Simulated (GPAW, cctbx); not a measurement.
# KCl: deformation density and structure factors from DFT

Aim: compute the bonding part of the density of KCl, find which reflections carry it, and see how it biases an ordinary refinement.

The structure was built from the caesium chloride structure type, with a starting volume within about 10 % of a database entry's, and then relaxed; it need not be the stable form. All numbers below are calculated.

## Step 1: Relax the structure

The density hangs on the geometry, so cell and atoms are relaxed first, with the symmetry held. The cutoff is set higher than for the density because stress converges slowly with plane waves.

Settings: GPAW 26.7.0, PBE, 570 eV, 4×4×4 k-points, Fermi–Dirac width 0.05 eV, BFGS to 0.03 eV/Å.

```text
cell
1.0
     3.726670161    0.000000000    0.000000000
     0.000000000    3.726670161    0.000000000
     0.000000000    0.000000000    3.726670161
K Cl
1 1
Direct
0.000000000 0.000000000 0.000000000
0.500000000 0.500000000 0.500000000
```

```console
$ OMP_NUM_THREADS=1 mpirun -n 4 gpaw python run.py > gpaw.log
```

```text
BFGS:    0       -6.787878        0.306656
BFGS:    1       -6.791924        0.279167
BFGS:    2       -6.814139        0.028964
cell  3.8189 3.8189 3.8189  90.00 90.00 90.00
volume 55.693 A^3, largest force 0.000 eV/A, largest stress 0.17 GPa
```

After 2 steps the volume has changed by +7.6 % and the energy by -0.026 eV; the largest stress left is 0.17 GPa. It took 13 s on 4 cores of Arm Neoverse N1 (shared host), peak memory 0.63 GiB.

Relaxed structure: Pm-3m (no. 221), a = 3.8189 Å, b = 3.8189 Å, c = 3.8189 Å, α = 90.00°, β = 90.00°, γ = 90.00°.

| atom | mult. | x | y | z |
| --- | --- | --- | --- | --- |
| K1 | 1 | 0 | 0 | 0 |
| Cl1 | 1 | 1/2 | 1/2 | 1/2 |

## Step 2: The all-electron density

X-rays see the whole electron density, so the PAW density is rebuilt with its core regions. Subtracting spherical free atoms from the same code cancels the cores and leaves the deformation density Δρ, the part due to bonding.

Settings: PBE, 450 eV, 5×5×5 k-points, Fermi–Dirac width 0.05 eV; primitive cell of 2 atoms.

```console
$ OMP_NUM_THREADS=1 mpirun -n 4 gpaw python run.py > gpaw.log
```

```text
|iter:   1|       0s |   -7.039090 | -0.36 |       |
|iter:   2|       0s |   -6.992533 | -2.29 | -1.30 |
|iter:   3|       1s |   -6.786474 | -1.23 | -1.34 |
...
|iter:   7|       1s |   -6.784284c| -6.22 | -3.45 |
|iter:   8|       2s |   -6.784285c| -7.16 | -3.95 |
|iter:   9|       2s |   -6.784285c| -7.84c| -4.97c|
```

```text
grid (40, 40, 40)  electrons 36.000  moved by bonding 0.375 e
deformation density beyond 0.5 A of the nuclei: max 0.045, min -0.018 e/A^3
atom        x       y       z   Voronoi charge  moment
K 1    0.0000  0.0000  0.0000      0.283       0.00
Cl2    0.5000  0.5000  0.5000     -0.283       0.00
mean inner potential of superposed free atoms 11.594 V
total magnetic moment 0.000 muB
```

Deformation density in a plane through the shortest contact of the K atom at the origin, in 0.01 e/Å³ (clipped at ±99); x from -1.6 to 4.9 Å, y from 2.4 down to -2.4 Å:

```text
 -1  -1  -1   0   3   4   3   4   3   1  -1  -1  -1   0   2  -1
 -2  -2  -1  -1   1   3   3   2   1   0  -1  -1  -1  -1  -1  -1
 -2  -2  -2  -1  -1   0   1   0   0   0   0   0   0   0  -1  -2
 -1  -2  -2  -1  -1  -1  -1  -1  -1   0   1   2   3   1   0  -1
 -1  -1  -1  -1   0  -1  -1  -1   0   2   3   4   5   3   1  -1
  0  -1  -1   1   .   3  -1  -1   1   3   3   .   0   4   2   0
  0  -1   2   .   .   3  -1  -1   1   4   1   .   .   4   3   0
  0  -1  -1   2   .   2  -1  -1   1   3   3   .   0   4   2   0
 -1  -1  -1  -1   0  -1  -1  -1   0   2   4   4   4   3   1  -1
 -1  -1  -1  -1  -1  -2  -2  -2  -1   0   2   3   2   1   0  -1
  0   1   0   0  -1  -2  -2  -2  -1  -1   0   0   0   0   0   0
  2   3   3   2   0  -1  -2  -2  -1  -1  -1  -1  -1  -1   0   2
  4   3   4   3   1  -1  -1  -1   0   2  -1  -1  -1   0   2   4
```

Atoms in or within 0.15 Å of the plane: K (0.0, 0.0), Cl (3.3, 0.0) Å. Dots mark points within about 0.45 Å of a nucleus; large values next to them are atomic features.

Cl gains most (-0.28 e) and K loses most (+0.28 e), as electronegativity suggests. Such charges fall far short of formal ones, since overlapping free atoms already put density on their neighbours. Along the shortest contact from the K atom at the map's origin, K–Cl at 3.31 Å, Δρ is 0.00 e/Å³ at the midpoint and highest, +0.04, 2.42 Å from K (points within 0.5 Å of a nucleus left out): little piles up between the atoms, as in an ionic contact (the run has a band gap). Point values carry grid noise of about 0.01 e/Å³. The run needed 9 iterations, 6.5 s.

## Step 3: From the density to structure factors

The Fourier components of Δρ, added to those of the free atoms, give the static X-ray structure factors; the Mott–Bethe relation turns them into the Fourier components V of the potential that fast electrons feel.

```text
static structure factors of the conventional cell: F in electrons, V (Mott-Bethe) in volts
   h  k  l      d  |F| table  |F| free   |F| DFT   change   |V| free  |V| DFT  change %
   0  1  0  3.8189     1.580     1.588     1.339   -0.250     0.494    0.794     60.6
   0  1  1  2.7004    26.624    26.641    26.758    0.117     5.617    5.546     -1.3
   1  1  1  2.2048     1.702     1.690     1.729    0.039     0.124    0.108    -12.6
   0  2  0  1.9095    22.301    22.334    22.282   -0.052     4.101    4.116      0.4
   0  2  1  1.7079     1.441     1.433     1.487    0.054     0.136    0.123     -9.5
   1  2  1  1.5591    19.726    19.759    19.717   -0.043     3.249    3.257      0.3
   0  2  2  1.3502    18.054    18.083    18.047   -0.036     2.688    2.694      0.2
   1  2  2  1.2730     0.911     0.924     0.927    0.003     0.144    0.143     -0.3
   0  3  0  1.2730     0.911     0.924     0.938    0.014     0.144    0.142     -1.3
   0  3  1  1.2076    16.894    16.912    16.877   -0.035     2.291    2.295      0.2
   1  3  1  1.1514     0.743     0.761     0.756   -0.005     0.135    0.136      0.4
   2  2  2  1.1024    16.038    16.042    16.017   -0.025     1.996    1.999      0.1
   0  3  2  1.0592     0.634     0.652     0.637   -0.015     0.124    0.126      1.1
   1  3  2  1.0206    15.370    15.360    15.339   -0.021     1.769    1.771      0.1
```

The largest X-ray change is -0.25 e on 010, 15.7 % of |F|. For electrons V goes as (Z − F)/g², so a change of F counts against Z − F, which is small at low angle and wherever the atoms' terms cancel: |V| of 010 moves by +60.6 % (0.49 to 0.79 V) against -15.7 % in |F|. The last three rows change by 0.03 e or less, against 0.25 e at the top: the effect is concentrated at low angle. The tabulated Hartree–Fock atoms differ from the free DFT atoms by up to 0.03 e, so the choice of reference atom matters too.

## Step 4: Which functional?

The same geometry is run with other functionals, to see whether the bonding signal is larger than the spread between approximations. Free atoms are LDA for LDA and PBE otherwise, meta-GGAs and hybrids keep PBE cores; hybrids take a coarser mesh, so PBE is repeated on it.

```
                 run  ΔF 010 (e)  ΔF 011 (e)  ΔF 021 (e)  q(Cl) (e)  moved (e)   time
                 PBE      -0.250      +0.117      +0.054     -0.283      0.375  6.5 s
                 LDA      -0.230      +0.094      +0.047     -0.263      0.340  6.6 s
                RPBE      -0.263      +0.139      +0.062     -0.300      0.422  6.8 s
              r2SCAN      -0.260      +0.113      +0.061     -0.298      0.404   22 s
         HSE06 3×3×3      -0.264      +0.123      +0.060     -0.301      0.402   85 s
           PBE 3×3×3      -0.252      +0.120      +0.054     -0.285      0.378  8.8 s
          PBE 300 eV      -0.253      +0.112      +0.050     -0.282      0.337  7.8 s
          PBE 650 eV      -0.250      +0.118      +0.054     -0.283      0.379  9.9 s
           PBE 2×2×2      -0.271      +0.138      +0.056     -0.299      0.404  7.9 s
PBE 150 eV (unsound)      -0.243      +0.070      +0.079     -0.279      0.424  7.1 s
```

At the base's settings ΔF(010) spans -0.263 to -0.230 e, a spread of 13 % of the PBE value; over the three listed reflections the spread is at most 38 %, so the sign holds and the size hangs on the functional. Like for like on the coarse mesh, ΔF(010) goes from -0.252 e (PBE) to -0.264 e (HSE06), at 10 times the time; the mesh alone moves PBE by -0.002 e. The run marked unsound (cutoff far too low) misses ΔF(010) by 0.007 e. The hybrid runs use crystal symmetry and a single coarse mesh, with no separate check of either. Times are from shared hosts.

## Step 5: What a spherical-atom refinement makes of it

Routine crystallography fits spherical atoms. To see the bias, intensities are simulated from tabulated atoms plus the DFT change ΔF, so that bonding alone can misfit (3742 reflections of the full sphere, merged to the counts below, to 0.4 Å, 0.5 % proportional noise plus counting noise, assumed isotropic U as listed, Δρ smeared by the mean U) and refined with cctbx over different ranges.

```csv
range,data,R1,GooF,U K1 (true 0.006),U Cl1 (true 0.0062),largest shift (Å),"Δρ max, min (e/Å³)"
all data,128,0.0031,1.37,0.0060,0.0062,0.0000,"0.06, -0.05"
"low resolution, d > 0.84",21,0.0039,2.64,0.0062,0.0063,0.0000,"0.04, -0.03"
"high order, d < 0.75",102,0.0026,0.90,0.0060,0.0062,0.0000,"0.04, -0.06"
"occupancies free, d > 0.7",32,0.0035,2.22,0.0061,0.0062,0.0000,"0.04, -0.02"
```

With all data GooF is 1.37, so the misfit of spherical atoms stands above the noise; the top residual peak lies 1.13 Å from Cl and 2.18 Å from K. No U is off by more than 3 s.u. at low resolution. Symmetry fixes every coordinate, so the shifts are zero by construction. With K1 held at 1 and the scale free, the other occupancies refine to Cl1 1.000(0.002), within three s.u. of full.

## Step 6: Answer

Bonding moves 0.38 e in the primitive cell of KCl and changes the structure factors of the conventional cell in the table above by at most 0.25 e (010, 15.7 %). The shortest bond, K–Cl, has Δρ = 0.00 e/Å³ at its midpoint, which with the charge transfer marks a mainly ionic contact. At the base's settings ΔF(010) spans -0.263 to -0.230 e, a spread of 13 % of the PBE value; over the three listed reflections the spread is at most 38 %, so the sign holds and the size hangs on the functional. With all data GooF is 1.37, so the misfit of spherical atoms stands above the noise. Limits: static density, frozen cores, no spin–orbit coupling.

[Outputs are excerpts: Python notices, other lines and further rows are left out; steps that failed or that the build refused (PBEsol, TPSS) are not shown.]

[Logs are printed without paths, hosts, clocks, repeated set-up lines and the standing remarks that a program may print on its own settings, such as how far it seeks lower states.]
